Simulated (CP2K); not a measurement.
## Near-edge X-ray absorption of hydroxyacetylene by TDDFT

Wanted: line positions and strengths at the C K and O K edges of hydroxyacetylene.

Calculated with CP2K 2026.2; linear-response TDDFT with core-valence separation, all-electron GAPW.

## (1) The starting structure

Bond lengths: C1–C2 1.199 Å, C2–O3 1.326 Å, C1–H4 1.065 Å, O3–H5 0.972 Å. Angles: C1–C2–O3 179.9°, C2–C1–H4 179.5°, C2–O3–H5 110.4°.

## (2) Relaxing the start structure

The start structure is a rough guess, built from the bonding pattern.

run.inp

```
&GLOBAL
  PROJECT mol
  RUN_TYPE GEO_OPT
  PRINT_LEVEL LOW
  PREFERRED_DIAG_LIBRARY SCALAPACK
&END GLOBAL
&MOTION
  &GEO_OPT
    OPTIMIZER BFGS
    MAX_ITER 60
    MAX_FORCE 6.0E-4
    MAX_DR 6.0E-3
    RMS_DR 3.0E-3
  &END GEO_OPT
&END MOTION
&FORCE_EVAL
  &DFT
    BASIS_SET_FILE_NAME BASIS_MOLOPT_UZH
    POTENTIAL_FILE_NAME POTENTIAL_UZH
    CHARGE 0
    &MGRID
      CUTOFF 320
      REL_CUTOFF 40
    &END MGRID
    &SCF
      EPS_SCF 1.0E-6
      MAX_SCF 60
    &END SCF
    &XC
      &XC_FUNCTIONAL PBE
      &END XC_FUNCTIONAL
    &END XC
  &END DFT
  &SUBSYS
    &CELL
      ABC 11 11 11
      PERIODIC XYZ
    &END CELL
    &TOPOLOGY
      &CENTER_COORDINATES
      &END CENTER_COORDINATES
    &END TOPOLOGY
    &COORD
      C     1.085300    0.038100   -0.272300
      C    -0.106900   -0.038700   -0.167800
      O    -1.425700   -0.124000   -0.054200
      H     2.143200    0.104700   -0.373800
      H    -1.696000    0.019900    0.868000
    &END COORD
    &KIND C
      BASIS_SET TZV2P-MOLOPT-PBE-GTH-q4
      POTENTIAL GTH-PBE-q4
    &END KIND
    &KIND O
      BASIS_SET TZV2P-MOLOPT-PBE-GTH-q6
      POTENTIAL GTH-PBE-q6
    &END KIND
    &KIND H
      BASIS_SET TZV2P-MOLOPT-PBE-GTH-q1
      POTENTIAL GTH-PBE-q1
    &END KIND
  &END SUBSYS
&END FORCE_EVAL
```

Run with:

```bash
OMP_NUM_THREADS=2 cp2k.psmp -i run.inp -o run.out
```

Numbers of over 12 decimals in the logs are rounded to 6 here.

The program printed:

```text
 [... set-up and first SCF ...]
    15 DIIS/Diag.  0.30E-06    0.7     0.00000033       -28.4873773571 -3.93E-12
  *** SCF run converged in    15 steps ***
  Electronic density on regular grids:        -15.9999999885        0.0000000115
  Core density on regular grids:               15.9999999991       -0.0000000009
  Total charge density on r-space grids:        0.0000000106
  Total charge density g-space grids:           0.0000000106
  Overlap energy of the core charge distribution:               1.62686e-05
[...]
Total charge density on r-space grids:        0.0000000895
  Total charge density g-space grids:           0.0000000895
  Overlap energy of the core charge distribution:               1.30701e-05
  Self energy of the core charge distribution:                -71.017707
  Core Hamiltonian energy:                                     21.077173
  Hartree energy:                                              29.054080
  Exchange-correlation energy:                                 -7.601784
  Total energy:                                               -28.488225
 ENERGY| Total FORCE_EVAL ( QS ) energy [hartree]            -28.488225
```

Elapsed: 98 s, on 2 threads of Arm Neoverse V1, shared host; peak memory 0.73 GiB.

The optimisation converged. Bond lengths (Å): C1–C2 1.210, C2–O3 1.320, C–H 1.068, O–H 0.976.

## (3) C K edge, PBEh(45%), aug-cc-pVTZ

One atom of each bonding pattern is excited: C1 (bonded to C and H) and C2 (bonded to C and O).

run.inp

```
&GLOBAL
  PROJECT mol
  RUN_TYPE ENERGY
  PRINT_LEVEL LOW
  PREFERRED_DIAG_LIBRARY SCALAPACK
&END GLOBAL
&FORCE_EVAL
  &DFT
    BASIS_SET_FILE_NAME EMSL_BASIS_SETS
    POTENTIAL_FILE_NAME POTENTIAL
    AUTO_BASIS RI_XAS MEDIUM
    CHARGE 0
    &MGRID
      CUTOFF 300
      REL_CUTOFF 50
      NGRIDS 5
    &END MGRID
    &QS
      METHOD GAPW
    &END QS
    &POISSON
      PERIODIC NONE
      PSOLVER WAVELET
    &END POISSON
    &SCF
      SCF_GUESS ATOMIC
      EPS_SCF 1.0E-07
      MAX_SCF 60
    &END SCF
    &XC
      &XC_FUNCTIONAL
        &HYB_GGA_XC_PBEH
          _BETA 0.45
        &END HYB_GGA_XC_PBEH
      &END XC_FUNCTIONAL
      &HF
        FRACTION 0.45
        &MEMORY
          MAX_MEMORY 4800
        &END MEMORY
      &END HF
    &END XC
    &XAS_TDP
      &DONOR_STATES
        DEFINE_EXCITED BY_INDEX
        ATOM_LIST 1 2
        STATE_TYPES 1s 1s
        N_SEARCH 3
        LOCALIZE
      &END DONOR_STATES
      TAMM_DANCOFF T
      N_EXCITED 30
      GRID C 150 200
      &KERNEL
        RI_REGION 3
        &XC_FUNCTIONAL
          &HYB_GGA_XC_PBEH
            _BETA 0.45
          &END HYB_GGA_XC_PBEH
        &END XC_FUNCTIONAL
        &EXACT_EXCHANGE
          FRACTION 0.45
        &END EXACT_EXCHANGE
      &END KERNEL
    &END XAS_TDP
    &LOCALIZE
    &END LOCALIZE
  &END DFT
  &SUBSYS
    &CELL
      ABC 12 12 12
      PERIODIC NONE
    &END CELL
    &TOPOLOGY
      &CENTER_COORDINATES
      &END CENTER_COORDINATES
    &END TOPOLOGY
    &COORD
      C     1.088341    0.034276   -0.293723
      C    -0.108531   -0.026273   -0.124378
      O    -1.423506   -0.111045   -0.044709
      H     2.147492    0.088699   -0.418855
      H    -1.703796    0.014343    0.881666
    &END COORD
    &KIND C
      BASIS_SET aug-cc-pVTZ
      POTENTIAL ALL
    &END KIND
    &KIND O
      BASIS_SET aug-cc-pVTZ
      POTENTIAL ALL
    &END KIND
    &KIND H
      BASIS_SET aug-cc-pVTZ
      POTENTIAL ALL
    &END KIND
  &END SUBSYS
&END FORCE_EVAL
```

The program printed:

```text
[banner, memory and clock lines left out]
 [... set-up lines ...]
 [... banner ...]
 TOTAL NUMBERS AND MAXIMUM NUMBERS
  Total number of            - Atomic kinds:                                   3
                             - Atoms:                                          5
                             - Shell sets:                                    57
                             - Shells:                                        60
                             - Primitive Cartesian functions:                 88
                             - Cartesian basis functions:                    215
                             - Spherical basis functions:                    184
  Maximum angular momentum of the orbital basis functions:                     3
 SCF PARAMETERS         Density guess:                                    ATOMIC
                        max_scf:                                              60
                        max_scf_history:                                       0
                        max_diis:                                              4
                        eps_scf:                                        1.00E-07
                        eps_scf_history:                                0.00E+00
                        eps_diis:                                       1.00E-01
                        eps_eigval:                                     1.00E-05
                        level_shift [a.u.]:                             0.000000
                        Mixing method:                           DIRECT_P_MIXING
                        No outer SCF
 Extrapolation method: initial_guess
 Number of electrons:                                                         22
 Number of occupied orbitals:                                                 11
 Number of molecular orbitals:                                                11
 Number of orbital functions:                                                184
 Number of independent orbital functions:                                    184
 SCF WAVEFUNCTION OPTIMIZATION
  Step     Update method      Time    Convergence         Total energy    Change
     1 P_Mix/Diag. 0.40E+00   13.1     0.29182660      -152.9652605901 -1.53E+02
     2 P_Mix/Diag. 0.40E+00    2.4     0.20576234      -152.6693561923  2.96E-01
     3 P_Mix/Diag. 0.40E+00    2.4     0.14663080      -152.5406614336  1.29E-01
     4 P_Mix/Diag. 0.40E+00    2.5     0.10151516      -152.4833483367  5.73E-02
     5 P_Mix/Diag. 0.40E+00    2.5     0.06867423      -152.4565271227  2.68E-02
     6 DIIS/Diag.  0.56E-02    2.4     0.05317338      -152.4432700276  1.33E-02
     7 DIIS/Diag.  0.15E-02    2.5     0.00061921      -152.4276467127  1.56E-02
     8 DIIS/Diag.  0.54E-03    2.5     0.00029544      -152.4276492071 -2.49E-06
     9 DIIS/Diag.  0.57E-03    2.5     0.00014610      -152.4276493778 -1.71E-07
    10 DIIS/Diag.  0.22E-03    2.5     0.00005176      -152.4276495015 -1.24E-07
    11 DIIS/Diag.  0.84E-04    2.5     0.00001469      -152.4276495199 -1.84E-08
    12 DIIS/Diag.  0.24E-04    2.5     0.00000574      -152.4276495228 -2.87E-09
    13 DIIS/Diag.  0.87E-05    2.5     0.00000160      -152.4276495231 -3.00E-10
    14 DIIS/Diag.  0.45E-05    2.4     0.00000137      -152.4276495231 -4.28E-11
    15 DIIS/Diag.  0.37E-05    2.4     0.00000075      -152.4276495231 -6.71E-12
    16 DIIS/Diag.  0.20E-05    2.4     0.00000031      -152.4276495231 -3.04E-12
    17 DIIS/Diag.  0.67E-06    2.5     0.00000010      -152.4276495231 -1.17E-12
    18 DIIS/Diag.  0.24E-06    2.6     0.00000007      -152.4276495231 -2.27E-13
  *** SCF run converged in    18 steps ***
  Electronic density on regular grids:        -16.4209334799        5.5790665201
  Core density on regular grids:               22.0000000000       -0.0000000000
  Hard and soft densities (Lebedev):         -121.1150912663     -115.5360251567
  Total Rho_soft + Rho1_hard - Rho1_soft      -21.9999995895
  Total charge density (r-space):               0.0000004105
  Total Rho_soft + Rho0_soft (g-space):         0.0000003216
  Overlap energy of the core charge distribution:               5.7529e-05
  Self energy of the core charge distribution:               -133.956561
  Core Hamiltonian energy:                                    -20.272382
  Hartree energy:                                              45.368787
  Exchange-correlation energy:                                 -4.610091
  Hartree-Fock Exchange energy:                                -8.646633
  GAPW| Exc from hard and soft atomic rho1:                    -6.665881
  GAPW| local Eh = 1 center integrals:                        -23.644946
  Total energy:                                              -152.427650
  !===========================================================================!
  !                              XAS TDP                                      !
  !    Starting TDDFPT driven X-rays absorption spectroscopy calculations     !
  !===========================================================================!
  # Create and initialize the XAS_TDP environment
 LOCALIZE| The spread relative to a set of orbitals is computed
 LOCALIZE| Orbitals to be localized: Those with index between          1 and        3
 LOCALIZE| Spread defined by the Berry phase operator
 LOCALIZE| Optimal unitary transformation generated by Jacobi algorithm
  XAS_TDP| Reference calculation: Restricted Closed-Shell Kohn-Sham
  XAS_TDP| Tamm-Dancoff Approximation (TDA): On
  XAS_TDP| Transition Dipole Representation: VELOCITY
  XAS_TDP| EPS_PGF_XAS: 1.0E-05 (= EPS_PGF_ORB)
  XAS_TDP| EPS_FILTER: 1.0E-10
  XAS_TDP| Radial Grid(s) Info: Kind,  na,  nr
                                   C, 150, 200
  XAS_TDP| RI Region's Radius:  3.00 Ang
  XAS_TDP| XC Kernel Functional(s) used for the kernel:
 [... set-up lines ...]
  XAS_TDP| Exact Exchange Kernel: Yes
  EXACT_EXCHANGE| Scale: 0.450
  EXACT_EXCHANGE| Potential : Coulomb
  EXACT_EXCHANGE| EPS_SCREENING: 1.0E-08
  XAS_TDP| Overlap matrix occupation:  1.00
  # Localizing core orbitals for better identification
    Spread Functional     sum_in -w_i ln(|z_in|^2)    sum_in w_i(1-|z_in|^2)
                          sum_in w_i(1-|z_in|^2)/n
    Initial Spread (Berry) :                 0.2548564061        0.2545604719
                                             0.0848534906
    Localization by iterative Jacobi rotation
    Localization  for spin   1 converged in      1 iterations
    Spread Functional     sum_in -w_i ln(|z_in|^2)    sum_in w_i(1-|z_in|^2)
                          sum_in w_i(1-|z_in|^2)/n
    Total Spread (Berry) :                   0.2508455826        0.2505600806
                                             0.0835200269
  # Diagonalize localized MOs wrt the KS matrix in the subspace of each excited
    atom for better donor state identification.
  # Assign the relevant subset of the    3  lowest energy MOs to excited atoms
                    Associated    Associated        Distance to   MO spread (Ang^2)
  Spin  MO index    atom index     atom kind    MO center (Ang)   -w_i ln(|z_ij|^2)
     1         2             2             C          1.841E-04           2.762E-02
     1         3             1             C          3.719E-05           2.763E-02
  # Integrating the xc kernel on the atomic grids ...
      Excited atom, natoms in RI_REGION:
                 1                    4
                 2                    5
  # Computing the RI 3-center Coulomb integrals ...
  # Computing the RI 3-center Exchange integrals for batch    1(/   1) of 2 atoms of kind: C
  # Start of calculations for donor state of type 1s for atom   1 of kind C
    The following localized MO(s) have been associated with the donor state(s)
    based on the overlap with the components of a minimal STO basis:
                                             Spin   MO index     overlap(sum)
                                                1          3          1.01231
    The next best overlap for spin 1 is 0.00000 for MO with index    1
    Mulliken population analysis retricted to the associated MO(s) yields:
                                                  Spin  MO index     charge
                                                     1         3      1.014
    Calculations done:
    First singlet XAS excitation energy (eV):                281.849722
  # Start of calculations for donor state of type 1s for atom   2 of kind C
    The following localized MO(s) have been associated with the donor state(s)
    based on the overlap with the components of a minimal STO basis:
                                             Spin   MO index     overlap(sum)
                                                1          2          1.01403
    The next best overlap for spin 1 is 0.00000 for MO with index    1
    Mulliken population analysis retricted to the associated MO(s) yields:
                                                  Spin  MO index     charge
                                                     1         2      1.016
    Calculations done:
    First singlet XAS excitation energy (eV):                283.444547
  !===========================================================================!
  !     End of TDDFPT driven X-rays absorption spectroscopy calculations      !
  !===========================================================================!
 ENERGY| Total FORCE_EVAL ( QS ) energy [hartree]           -152.427650
```

It took 69 s on 2 threads; peak memory 2 GiB.

184 basis functions. The leading line of an atom is its first one with 35 % of the strongest within 2.5 eV of its lowest line over the strength cut. The first lines with a strength over 0.0015, states within 0.01 eV together:

```
                  atom  energy (eV)  states  strength, one atom
C1 (bonded to C and H)       281.85       1              0.0484
                             282.55       1              0.0431
                             283.97       1              0.0107
                             284.91       1              0.0035
                             285.09       1              0.0053
                             285.12       1              0.0075
                             285.72       1              0.0018
C2 (bonded to C and O)       283.44       1              0.0599
                             283.80       1              0.0662
                             284.38       1              0.0064
                             286.86       1              0.0045
                             289.09       1              0.0046
                             289.24       1              0.0069
                             289.60       1              0.0035
```

On this uncorrected scale the thresholds (GW2X ionisation energy less its shift, from the run below) lie at C1 285.6 and C2 287.5 eV; lines above them are discretised continuum.

Broadened with Gaussians of full width 0.5 eV, alike atoms added (oscillator strength per eV; rows of zeros left out):

```
E (eV)    sum     C1     C2
281.25  0.002  0.002  0.000
281.50  0.023  0.023  0.000
281.75  0.081  0.081  0.000
282.00  0.074  0.074  0.000
282.25  0.044  0.044  0.000
282.50  0.079  0.079  0.000
282.75  0.053  0.053  0.001
283.00  0.022  0.009  0.013
283.25  0.079  0.001  0.078
283.50  0.157  0.002  0.155
283.75  0.173  0.012  0.161
284.00  0.106  0.020  0.086
284.25  0.032  0.008  0.023
284.50  0.013  0.002  0.011
284.75  0.014  0.011  0.003
285.00  0.027  0.027  0.000
285.25  0.021  0.021  0.000
285.50  0.006  0.006  0.000
285.75  0.005  0.005  0.000
286.00  0.007  0.007  0.000
286.25  0.011  0.011  0.000
286.50  0.010  0.008  0.002
286.75  0.010  0.003  0.008
287.00  0.011  0.003  0.009
287.25  0.010  0.005  0.005
287.50  0.010  0.008  0.002
287.75  0.019  0.018  0.001
288.00  0.023  0.020  0.003
288.25  0.017  0.012  0.005
288.50  0.008  0.004  0.004
288.75  0.008  0.003  0.005
289.00  0.018  0.003  0.015
289.25  0.023  0.002  0.021
289.50  0.022  0.008  0.014
289.75  0.020  0.012  0.007
290.00  0.012  0.008  0.005
290.25  0.015  0.011  0.003
290.50  0.026  0.023  0.003
290.75  0.028  0.027  0.001
291.00  0.012  0.011  0.000
291.25  0.006  0.003  0.003
291.50  0.012  0.002  0.009
291.75  0.012  0.002  0.011
292.00  0.019  0.006  0.013
292.25  0.030  0.018  0.013
292.50  0.026  0.016  0.010
292.75  0.016  0.010  0.006
293.00  0.038  0.021  0.016
293.25  0.053  0.025  0.029
293.50  0.053  0.031  0.022
```

## (4) GW2X correction, C K edge

Changed: GW2X switched on. The orbitals of the earlier run with this functional and basis are copied in, so most of the SCF is skipped.

Edit run.inp of step 3 so:

```diff
@@ -25,3 +25,3 @@
     &SCF
-      SCF_GUESS ATOMIC
+      SCF_GUESS RESTART
       EPS_SCF 1.0E-07
@@ -64,2 +64,4 @@
       &END KERNEL
+      &GW2X
+      &END GW2X
     &END XAS_TDP
```

The program printed:

```text
 [... SCF ...]
 Total energy:                                              -152.427650
 [...]
  # Start of calculations for donor state of type 1s for atom   1 of kind C
    The following localized MO(s) have been associated with the donor state(s)
    based on the overlap with the components of a minimal STO basis:
                                             Spin   MO index     overlap(sum)
                                                1          3          1.01231
    The next best overlap for spin 1 is 0.00000 for MO with index    1
    Mulliken population analysis retricted to the associated MO(s) yields:
                                                  Spin  MO index     charge
                                                     1         3      1.014
    - GW2X correction for donor MO with spin  1 and MO index    3:
                             iteration                convergence (eV)
                                     1                       12.213299
                                     2                        2.294542
                                     3                        0.033618
                                     4                        0.000006
      Final GW2X shift for this donor MO (eV):   4.543958
    Calculations done:
    First singlet XAS excitation energy (eV):                286.393676
    Ionization potentials for XPS (GW2X):                    290.142145
  # Start of calculations for donor state of type 1s for atom   2 of kind C
    The following localized MO(s) have been associated with the donor state(s)
    based on the overlap with the components of a minimal STO basis:
                                             Spin   MO index     overlap(sum)
                                                1          2          1.01403
    The next best overlap for spin 1 is 0.00000 for MO with index    1
    Mulliken population analysis retricted to the associated MO(s) yields:
                                                  Spin  MO index     charge
                                                     1         2      1.016
    - GW2X correction for donor MO with spin  1 and MO index    2:
                             iteration                convergence (eV)
                                     1                       12.154838
                                     2                        2.332841
                                     3                        0.035754
                                     4                        0.000031
      Final GW2X shift for this donor MO (eV):   4.558155
    Calculations done:
    First singlet XAS excitation energy (eV):                288.002701
    Ionization potentials for XPS (GW2X):                    292.028095
  !===========================================================================!
  !     End of TDDFPT driven X-rays absorption spectroscopy calculations      !
  !===========================================================================!
 ENERGY| Total FORCE_EVAL ( QS ) energy [hartree]           -151.719785
```

Run time: 29 s. Hardware: 2 threads; peak memory 2.1 GiB; 50 s of CPU time.

The closing ENERGY line (-151.720 Ha) differs from the SCF total energy (-152.428 Ha); it is printed after the GW2X step and isn't used here.

Against PBEh(45%) in aug-cc-pVTZ, the leading lines move by +4.54 eV (C1, to 286.39) and +4.56 eV (C2, to 288.00).

```
atom  GW2X shift (eV)  core ionisation energy (eV)  leading line (eV)  term value (eV)
  C1             4.54                       290.14             286.39             3.75
  C2             4.56                       292.03             288.00             4.03
```

(Continued in part 2 of 2.)

[Banner, clock and machine lines of the logs are left out without a mark of their own.]

[Logs are printed without paths, hosts, clocks, repeated set-up lines and the standing remarks that a program may print on its own settings, such as how far it seeks lower states.]

[Hosts, paths, dates, database ids (printed as entryN), source tags and the programs' standing remarks are cut or masked in the printed files.]
